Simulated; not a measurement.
# Au/LiH/Au: the effect of an inserted layer, part 5 of 6

What does a monolayer at the interface do to tunnelling in Au/LiH/Au? Both electrodes are Au fcc(111); the barrier is LiH rock salt(111) (Li and Li faces). In the first transport cell, after relaxation, the nearest pair of electrode and barrier is Au–Li at 2.46 Å, along the normal, at the lower face and Au–Li at 2.46 Å, along the normal, at the upper one. Added layers are forced onto the same net, whatever their own spacing. All share a net of side 2.942 Å, which strains the lower electrode by +0.0 % and the barrier by +3.8 %, against typed lattice constants near PBE's. The first steps treat the bulk electrodes alone.

PBE DFT, plane waves, PAW files (the session's first sound run).

So far, transmission at the Fermi level (a spin, zone mean): step 4 (the open system: T(E), inserted clean, atomic planes in the barrier 9) 0.0246; step 5 (conductance, inserted clean, atomic planes in the barrier 9) 0.0262.

### 7. T(E) of the junction, inserted 1 monolayer of Al at the left face, gap between the electrodes 16.32 Å

This step: PBE DFT, plane waves, PAW files; ballistic transmission by layer matching between semi-infinite leads.

System of this step: Au/1 monolayer of Al/LiH/Au. The cell holds 26 atoms: 16 Au, 1 Al, 5 Li and 4 H. Its edges and angles: a = 2.942 Å, b = 2.942 Å, c = 63.996 Å, α = 90.0°, β = 90.0°, γ = 120.0°. Regions: left electrode, 8 atoms (8 Au); barrier, 10 atoms (1 Al, 5 Li and 4 H); right electrode, 8 atoms (8 Au). Vacuum lies along c.

A wide window again for the changed junction, to set beside the clean one.

Contents of input.yaml:

```yaml
crystal:
  lattice:
    - [2.942, 0.0, 0.0]
    - [-1.471, 2.5478467379, 0.0]
    - [0.0, 0.0, 63.9964717086]
  atoms:
    - { symbol: Au, position: [0.66666667, 0.33333333, 0.1093810301] }
    - { symbol: Au, position: [0.0, 0.0, 0.1468201053] }
    - { symbol: Au, position: [0.33333333, 0.66666667, 0.1842591805] }
    - { symbol: Au, position: [0.66666667, 0.33333333, 0.2216982557] }
    - { symbol: Au, position: [0.0, 0.0, 0.2591373309] }
    - { symbol: Au, position: [0.33333333, 0.66666667, 0.2965764061] }
    - { symbol: Au, position: [0.66666667, 0.33333333, 0.3340154813] }
    - { symbol: Au, position: [0.0, 0.0, 0.3722579708] }
    - { symbol: Al, position: [0.33333333, 0.66666667, 0.4048952164] }
    - { symbol: Li, position: [0.33333333, 0.66666667, 0.4457997643] }
    - { symbol: H, position: [0.66666667, 0.33333333, 0.4630666815] }
    - { symbol: Li, position: [0.0, 0.0, 0.4817207465] }
    - { symbol: H, position: [0.33333333, 0.66666667, 0.4992806681] }
    - { symbol: Li, position: [0.66666667, 0.33333333, 0.517448934] }
    - { symbol: H, position: [0.0, 0.0, 0.5352820619] }
    - { symbol: Li, position: [0.33333333, 0.66666667, 0.5531835925] }
    - { symbol: H, position: [0.66666667, 0.33333333, 0.5715447214] }
    - { symbol: Li, position: [0.0, 0.0, 0.5889176778] }
    - { symbol: Au, position: [0.0, 0.0, 0.6273327667] }
    - { symbol: Au, position: [0.33333333, 0.66666667, 0.6659845187] }
    - { symbol: Au, position: [0.66666667, 0.33333333, 0.7034235939] }
    - { symbol: Au, position: [0.0, 0.0, 0.7408626691] }
    - { symbol: Au, position: [0.33333333, 0.66666667, 0.7783017443] }
    - { symbol: Au, position: [0.66666667, 0.33333333, 0.8157408195] }
    - { symbol: Au, position: [0.0, 0.0, 0.8531798947] }
    - { symbol: Au, position: [0.33333333, 0.66666667, 0.8906189699] }
kpoints:
  mp_grid: { grid: [12, 12, 1] }
scf:
  occupations: { method: fermi_dirac, width: 0.1 }
  max_iter: 150
hamiltonian:
  xc: pbe
output:
  transmission:
    kmesh: [18, 18]
    e_range: [-4, 2]
    de: 0.1
    leads: [[3, 4], [22, 23]]
  dos: { projected: true, e_range: [-6, 5], de: 0.05 }
  write_potential: true
  write_density: true
  volumetric_format: npy
  elf: true
```

The run is started by

```
$ dft run input.yaml --threads 4 --pin off --max-ram 10240MiB --backend cpu --events-out ev --progress --plain --runs-dir out
```

Numbers of over 12 decimals in the logs are rounded to 6 here.

Log:

```text
[...]
Crystal: 26 atoms, lattice volume = 479.703 Å³
Basis set: ecut = 420 eV, 9213 PW (Γ)
Bands: 196, of which v1, the nominal top of the filled ones, is band 163 counted from 1 (162 counted from 0)
Symmetry: 6 space group operations
[...]
k-points: 19 of 144 (time reversal used)
[...]
SCF iter   1: F=—  HF=-212016.674197 eV  |F-HF|=—  |Δ(HF+E_count)|=         —  Δρ=3.89e-3  dr2=3.24e0  ethr=1.77e-3  ⟨swp⟩=6.1  Hψ=13992  notcnv=0  defer=220
[...]
SCF iter   9: F=-212016.565013 eV  HF=-212016.565013 eV  |F-HF|=2.41e-8  |Δ(HF+E_count)|=   3.70e-8  Δρ=1.44e-6  dr2=3.17e-8  ethr=3.07e-11  ⟨swp⟩=14.8  Hψ=16184  notcnv=0
SCF 1 converged in 9 iterations: F = -212016.565013 eV  dr2 = 3.17e-8
[...]
transmission: 211 of 2109 steps passed
transmission: 423 of 2109 steps passed
[...]
transmission: 2109 of 2109 steps passed
[...]
SCF converged after 9 iterations
Free energy (F): -212016.565013 eV
[...]
Internal energy: -212016.360479 eV  (E = F + TS)
E sigma→0 (E₀):  -212016.462746 eV
Entropy (-TS):   -0.204534 eV (-7.867 meV/atom)
Fermi energy:    11.384874 eV
[...]
--- Band table (eV; the first three rows and the last of 19) ---
  k-point 0: bands = [... 159 lower, 9.0570, 9.2574, 9.2574, 9.3137, 9.3137, 9.4379, 9.4379, 9.4659, ... 29 higher]
  k-point 1: bands = [... 159 lower, 9.0649, 9.1740, 9.2668, 9.3062, 9.3230, 9.4492, 9.4774, 9.7147, ... 29 higher]
  k-point 2: bands = [... 159 lower, 9.2192, 9.2877, 9.3441, 9.4775, 9.5061, 9.7090, 9.8840, 10.5264, ... 29 higher]
  k-point 18: bands = [... 159 lower, 13.3017, 13.6471, 13.7689, 13.7731, 13.8123, 13.8315, 13.8595, 13.8694, ... 29 higher]
--- Transmission ---
  basis      : 61 plane waves across, 57 finite elements along
  points     : 37, standing for a mesh of 18 x 18
[...]
channels       : 8.055556e-1 a spin
[...]
slowest decay  : 0.0673 /Å at (0.0556, 0.0000)
[...]
channels       : 8.055556e-1 a spin
[...]
slowest decay  : 0.0645 /Å at (0.0556, 0.0000)
  junction   : crystal 0 to crystal 1, 14.69 to 47.91 Å
    transmission   : 2.089979e-2 a spin
[...]
```

Run time: 2.3 min. Hardware: 4 threads of Arm Neoverse V2, shared host; peak memory 3.2 GiB; 9.1 min of CPU time.

Numbers from this step:

| Item | Value |
| --- | --- |
| free energy | -212016.5650 eV |
| Fermi energy | 11.38 eV |
| transmission at the Fermi level (a spin, zone mean) | 0.02090 |
| channels of the lower lead | 0.8056 |
| channels of the upper lead | 0.8056 |
| potential step in the lower lead | 23.2 meV |

One spin. Table of transmission, zone mean by energy, zero at the Fermi level:

```tsv
energy (eV)	transmission, zone mean
-4.00	0.0371
-3.80	0.0473
-3.60	0.0861
-3.40	0.00330
-3.20	0.00148
-3.00	4.8e-4
-2.80	5.1e-4
-2.60	4.8e-4
-2.30	2.0e-4
-2.10	1.5e-4
-1.90	1.5e-4
-1.70	2.0e-4
-1.50	1.7e-4
-1.30	2.1e-4
-1.10	2.5e-4
-0.90	4.0e-4
-0.70	5.5e-4
-0.50	0.00169
-0.30	0.00408
-0.10	0.0113
0.00	0.0209
0.10	0.0321
0.30	0.0523
0.60	0.101
0.80	0.103
1.00	0.162
1.10	0.209
1.20	0.187
1.40	0.221
1.60	0.260
1.80	0.248
2.00	0.268
```

One spin. Table of open channels, zone mean by energy, zero at the Fermi level:

```tsv
energy (eV)	lower lead	upper lead
-4.00	1.90	1.99
-3.70	1.85	1.83
-3.40	1.86	1.86
-3.10	1.92	1.96
-2.90	1.89	1.96
-2.60	1.85	1.78
-2.30	1.78	1.76
-2.00	1.87	1.98
-1.70	1.04	1.02
-1.40	0.577	0.577
-1.10	0.651	0.614
-0.90	0.670	0.670
-0.60	0.676	0.676
-0.30	0.824	0.824
0.00	0.806	0.806
0.30	0.806	0.806
0.60	0.861	0.861
0.90	0.880	0.880
1.10	0.880	0.880
1.40	0.870	0.833
1.70	0.889	0.889
2.00	0.889	0.889
```

Transmission over k1 and k2. At 0.0000 eV from the Fermi level.

Values, 12 rows by 16 columns, each cell a mean:
```
0.210 0.035 0.006 0.001 0.000 0.001 0.002 0.007 0.060 0.173 0.011 0.000 0.000 0.000 0.000 0.000
0.033 0.004 0.001 0.001 0.001 0.000 0.001 0.001 0.002 0.008 0.019 0.011 0.000 0.000 0.000 0.000
0.000 0.001 0.001 0.001 0.001 0.001 0.001 0.001 0.001 0.001 0.001 0.001 0.000 0.000 0.000 0.000
0.018 0.001 0.000 0.001 0.001 0.001 0.001 0.001 0.001 0.001 0.001 0.000 0.001 0.013 0.004 0.000
0.126 0.004 0.001 0.001 0.001 0.001 0.001 0.001 0.001 0.001 0.001 0.001 0.001 0.002 0.030 0.099
0.355 0.034 0.002 0.001 0.001 0.001 0.001 0.000 0.000 0.000 0.001 0.001 0.001 0.001 0.004 0.130
0.229 0.172 0.017 0.001 0.001 0.001 0.001 0.001 0.000 0.000 0.001 0.001 0.001 0.001 0.001 0.007
0.033 0.004 0.018 0.012 0.001 0.001 0.001 0.001 0.001 0.001 0.001 0.001 0.001 0.001 0.000 0.001
0.000 0.000 0.000 0.000 0.000 0.000 0.001 0.001 0.001 0.001 0.001 0.001 0.001 0.001 0.000 0.000
0.018 0.000 0.000 0.000 0.000 0.013 0.006 0.001 0.001 0.001 0.001 0.001 0.001 0.001 0.001 0.002
0.125 0.000 0.000 0.000 0.000 0.000 0.027 0.105 0.019 0.004 0.001 0.000 0.001 0.001 0.004 0.024
0.374 0.174 0.029 0.011 0.000 0.013 0.031 0.289 0.297 0.177 0.030 0.011 0.001 0.014 0.034 0.212
```
Columns: k1 (b1) from -0.5 to 0.444; rows upwards: k2 (b2) from -0.5 to 0.444.

Open channels of the lower lead over k1 and k2. At 0.0000 eV from the Fermi level.

Values, 12 rows by 16 columns, each cell a mean:
```
1.00 1.00 1.00 1.00 1.00 1.00 1.00 1.00 1.00 0.85 0.22 0.00 0.00 0.00 0.00 0.00
1.00 1.00 1.00 1.00 1.00 1.00 1.00 1.00 1.00 1.00 0.89 0.37 0.00 0.00 0.00 0.00
1.00 1.00 1.00 1.00 1.00 1.00 1.00 1.00 1.00 1.00 1.00 1.00 0.63 0.11 0.00 0.00
1.00 1.00 1.00 1.00 1.00 1.00 1.00 1.00 1.00 1.00 1.00 1.00 1.00 0.78 0.15 0.00
1.00 1.00 1.00 1.00 1.00 1.00 1.00 0.70 0.70 1.00 1.00 1.00 1.00 1.00 1.00 0.41
1.00 1.00 1.00 1.00 1.00 1.00 1.00 0.11 0.04 0.48 1.00 1.00 1.00 1.00 1.00 1.00
0.96 0.74 1.00 1.00 1.00 1.00 1.00 1.00 0.33 0.48 1.00 1.00 1.00 1.00 1.00 1.00
0.89 0.07 0.56 1.00 1.00 1.00 1.00 1.00 1.00 1.00 1.00 1.00 1.00 1.00 1.00 1.00
0.89 0.00 0.00 0.30 0.85 1.00 1.00 1.00 1.00 1.00 1.00 1.00 1.00 1.00 1.00 1.00
0.89 0.00 0.00 0.00 0.19 0.78 1.00 1.00 1.00 1.00 1.00 1.00 1.00 1.00 1.00 1.00
0.89 0.00 0.00 0.00 0.00 0.00 0.52 0.96 1.00 1.00 1.00 1.00 1.00 1.00 1.00 1.00
0.96 0.67 0.67 0.67 0.67 0.67 0.67 0.96 1.00 1.00 1.00 1.00 1.00 1.00 1.00 1.00
```
Columns: k1 (b1) from -0.5 to 0.444; rows upwards: k2 (b2) from -0.5 to 0.444.

Projected DOS an atom over height of the atomic layer and energy from the Fermi level. Layers: Au Au Au Au Au Au Au Au Al Li H Li H Li H Li H Li Au Au Au Au Au Au Au Au; projections on atoms miss part of the total, and the computed bands can run out at the top of the range; a column is the mean of 2 neighbouring layers, the last of those left over.

Ten even steps from '_' (0.00 states/eV) to '@' (3.00 states/eV), each cell a mean:
```
__________________________
________..________________
________..________________
__________________________
________..________________
________..________________
________..________________
________..________________
________..________________
__________________________
________..________________
__________________________
..____..____________......
**++++::__________--++****
%%**##++__________####**%%
%%****++__________%%****##
##******__________%%****##
%%******____....__%%****%%
%%@@@@@@__..____..@@@@@@%%
**####%%__________**####++
====++**__........++====++
++****++__________******++
```
Columns: height of the atomic layer (Å) from 8.2 to 55.8 (not evenly spaced); rows upwards: energy from the Fermi level (eV) from -6 to 5.

Electrostatic potential energy in the ca plane at fractional y = 0.667, with atoms of Au and Al and Li and H within 0.2 Å of it. With pseudopotentials it is smooth inside the atoms' cores, unlike the true potential.

Ten even steps from '0' (-15 eV) to '9' (14 eV), each cell a mean:
```
21479851158988899999999998878898878899999999
21479851158988899999999998878898878899999999
65689975578865579998888998888999888899888899
88999998888633347986336899999878989998633689
99999999998436536873003789998415999987200389
99999999998446536873003789998305999987200389
88999998888533337886226899999878999998523689
65789976578864579998778998888999888898877899
```
Columns run along c (16.0 Å, from fractional 0.33 to 0.58 of the cell; values clipped at the 3rd and 97th percentile), rows up along a (2.9 Å). Atoms in or near the plane, at fractional coordinates: Al at (0.40, 0.33), Li at (0.45, 0.33), H at (0.50, 0.33), Li at (0.55, 0.33).

Valence density in the ca plane at fractional y = 0.667, with atoms of Au and Al and Li and H within 0.2 Å of it. It is the smooth field of the valence electrons, not physical close to the nuclei.

Values in units of 1e0 e/Å³, 5 rows by 16 columns, each cell a mean:
```
0.1 0.1 0.1 0.1 0.1 0.1 0.1 0.1 0.3 1.3 0.3 0.2 0.2 0.5 1.2 0.3
0.1 0.1 0.1 0.1 0.1 0.1 0.1 0.1 0.3 0.8 0.2 0.8 0.6 0.3 0.7 0.2
0.2 0.5 0.1 0.1 1.8 0.2 0.0 0.0 0.1 0.2 0.3 5.6 4.3 0.2 0.2 0.1
0.3 0.8 0.1 0.1 3.4 0.4 0.0 0.0 0.1 0.2 0.3 7.4 5.6 0.2 0.2 0.1
0.1 0.2 0.1 0.1 0.1 0.1 0.1 0.1 0.2 0.5 0.2 1.8 1.4 0.3 0.5 0.2
```
Columns run along c (16.0 Å, from fractional 0.48 to 0.73 of the cell), rows up along a (2.9 Å). Atoms in or near the plane, at fractional coordinates: H at (0.50, 0.33), Li at (0.55, 0.33), Au at (0.67, 0.33).

ELF in the ca plane at fractional y = 0.667, with atoms of Au and Al and Li and H within 0.2 Å of it. It is the smooth field of the valence electrons, not physical close to the nuclei.

Ten even steps from '0' (0.20 × 1e-1) to '9' (9.98 × 1e-1), each cell a mean:
```
33321123332345555431127884000121000588511588
34321123332345555431127984000111000598511588
23221123323444566530003663002676200465200266
22211112223421267730220121028999710121022012
11110111223301138722992000159999930000398200
11110111123302138723992000159999940000498200
22111112223420158720330111038999720120033012
23221122323444566630002563003787201465100256
```
Columns run along c (16.0 Å, from fractional 0.33 to 0.58 of the cell), rows up along a (2.9 Å). Atoms in or near the plane, at fractional coordinates: Al at (0.40, 0.33), Li at (0.45, 0.33), H at (0.50, 0.33), Li at (0.55, 0.33).

At the Fermi level the transmission is 0.021, as a zone mean for one spin on this coarse mesh. In the worse lead the potential repeats within 23 meV, which the program lets pass.

### 8. Conductance on a fine mesh, inserted 1 monolayer of Al at the left face, gap between the electrodes 16.32 Å

The conductance of the changed junction, on the mesh and energies of the first conductance run.

Edit input.yaml of step 7 so:

```diff
@@ -41,10 +41,5 @@
   transmission:
-    kmesh: [18, 18]
-    e_range: [-4, 2]
-    de: 0.1
+    kmesh: [36, 36]
+    e_range: [-0.26, 0.27]
+    de: 0.0375
     leads: [[3, 4], [22, 23]]
-  dos: { projected: true, e_range: [-6, 5], de: 0.05 }
-  write_potential: true
-  write_density: true
-  volumetric_format: npy
-  elf: true
```

Log:

```text
[...]
Crystal: 26 atoms, lattice volume = 479.703 Å³
Basis set: ecut = 420 eV, 9213 PW (Γ)
Bands: 196, of which v1, the nominal top of the filled ones, is band 163 counted from 1 (162 counted from 0)
Symmetry: 6 space group operations
[...]
k-points: 19 of 144 (time reversal used)
[...]
SCF iter   1: F=—  HF=-212016.674197 eV  |F-HF|=—  |Δ(HF+E_count)|=         —  Δρ=3.89e-3  dr2=3.24e0  ethr=1.77e-3  ⟨swp⟩=6.1  Hψ=13992  notcnv=0  defer=220
[...]
SCF iter   9: F=-212016.565013 eV  HF=-212016.565013 eV  |F-HF|=2.41e-8  |Δ(HF+E_count)|=   3.70e-8  Δρ=1.44e-6  dr2=3.17e-8  ethr=3.07e-11  ⟨swp⟩=14.8  Hψ=16184  notcnv=0
SCF 1 converged in 9 iterations: F = -212016.565013 eV  dr2 = 3.17e-8
[...]
transmission: 724 of 7239 steps passed
transmission: 1449 of 7239 steps passed
[...]
transmission: 7239 of 7239 steps passed
SCF converged after 9 iterations
Free energy (F): -212016.565013 eV
[...]
Internal energy: -212016.360479 eV  (E = F + TS)
E sigma→0 (E₀):  -212016.462746 eV
Entropy (-TS):   -0.204534 eV (-7.867 meV/atom)
Fermi energy:    11.384874 eV
[...]
--- Band table (eV; the first three rows and the last of 19) ---
  k-point 0: bands = [... 159 lower, 9.0570, 9.2574, 9.2574, 9.3137, 9.3137, 9.4379, 9.4379, 9.4659, ... 29 higher]
  k-point 1: bands = [... 159 lower, 9.0649, 9.1740, 9.2668, 9.3062, 9.3230, 9.4492, 9.4774, 9.7147, ... 29 higher]
  k-point 2: bands = [... 159 lower, 9.2192, 9.2877, 9.3441, 9.4775, 9.5061, 9.7090, 9.8840, 10.5264, ... 29 higher]
  k-point 18: bands = [... 159 lower, 13.3017, 13.6471, 13.7689, 13.7731, 13.8123, 13.8315, 13.8595, 13.8694, ... 29 higher]
--- Transmission ---
  basis      : 61 plane waves across, 57 finite elements along
  points     : 127, standing for a mesh of 36 x 36
[...]
filled         : 47.5 meV under the level at which it is neutral
    channels       : 7.893519e-1 a spin
[...]
slowest decay  : 0.0676 /Å at (0.0556, 0.0000)
[...]
filled         : 68.2 meV under the level at which it is neutral
    channels       : 7.893519e-1 a spin
[...]
slowest decay  : 0.0649 /Å at (0.0556, 0.0000)
  junction   : crystal 0 to crystal 1, 14.69 to 47.91 Å
    transmission   : 2.041312e-2 a spin
[...]
resistance     : 4.6174e-2 Ω µm² beyond half of each lead's own
```

The job ended after 2.1 min (4 threads; peak memory 2.7 GiB; 8 min of CPU time).

This step gave:

| Property | Result |
| --- | --- |
| transmission at the Fermi level (a spin, zone mean) | 0.02041 |
| channels of the lower lead | 0.7894 |
| channels of the upper lead | 0.7894 |
| ballistic conductance of the lower lead | 8.16e14 S/m² |
| junction conductance | 2.11e13 S/m² |
| error estimates by source, in the log's order | 0, 0.6, 14.6, 31.8, 49.9 % |
| resistance-area product beyond the leads | 0.04617 Ω um² |

One spin. Table of transmission, zone mean by energy, zero at the Fermi level:

```tsv
energy (eV)	transmission, zone mean
-0.260	0.00424
-0.223	0.00525
-0.185	0.00667
-0.147	0.00751
-0.110	0.00904
-0.072	0.0112
-0.035	0.0146
0.003	0.0204
0.040	0.0263
0.077	0.0314
0.115	0.0393
0.152	0.0451
0.190	0.0495
0.228	0.0534
0.265	0.0574
```

One spin. Open channels, zone mean against energy, zero at the Fermi level:

```tsv
energy (eV)	lower lead	upper lead
-0.260	0.785	0.785
-0.223	0.785	0.785
-0.185	0.780	0.780
-0.147	0.780	0.780
-0.110	0.780	0.780
-0.072	0.780	0.780
-0.035	0.789	0.789
0.003	0.789	0.789
0.040	0.789	0.789
0.077	0.789	0.789
0.115	0.817	0.808
0.152	0.836	0.836
0.190	0.836	0.836
0.228	0.831	0.836
0.265	0.831	0.831
```

Transmission over k1 and k2. At 0.0025 eV from the Fermi level.

Ten even steps from '_' (0.000) to '@' (0.432), each cell a mean:
```
%%**::..__________________________::++##%%##________________________==%%
--..__________________________________..::--__________________________..
________________________________________________________________________
________________________________________________________________________
________________________________________________________________________
________________________________________________________________________
________________________________________________________________________
________________________________________________________________________
::________________________________________________________________..----
##..______________________________________________________________..**@@
@@**..______________________________________________________________::%%
%%@@++________________________________________________________________::
--****::________________________________________________________________
________________________________________________________________________
________________________________________________________________________
________________________________________________________________________
________________________________________________________________________
________________________________________________________________________
________________________________________________________________________
::____________________________..________________________________________
##**..________________________****==::..____________________________..==
@@@@##::______________________==%%@@@@##++::______________________::**@@
```
Columns: k1 (b1) from -0.5 to 0.472; rows upwards: k2 (b2) from -0.5 to 0.472.

G = 2.1e13 S/m² (1/G = 0.0474 Ω µm²), 0.79 times the clean junction, a change inside the error estimates. The largest error estimate is 50 %, from the leads' distance from neutrality. In the worse lead the potential repeats within 23 meV, which the program lets pass, though it still puts 32 % of error on the junction's conductance through them.

[end of part 5 of 6]

[Logs are printed without paths, hosts, clocks, repeated set-up lines and the standing remarks that a program may print on its own settings, such as how far it seeks lower states.]

[Hosts, paths, dates, database ids (printed as entryN), source tags and the programs' standing remarks are cut or masked in the printed files.]
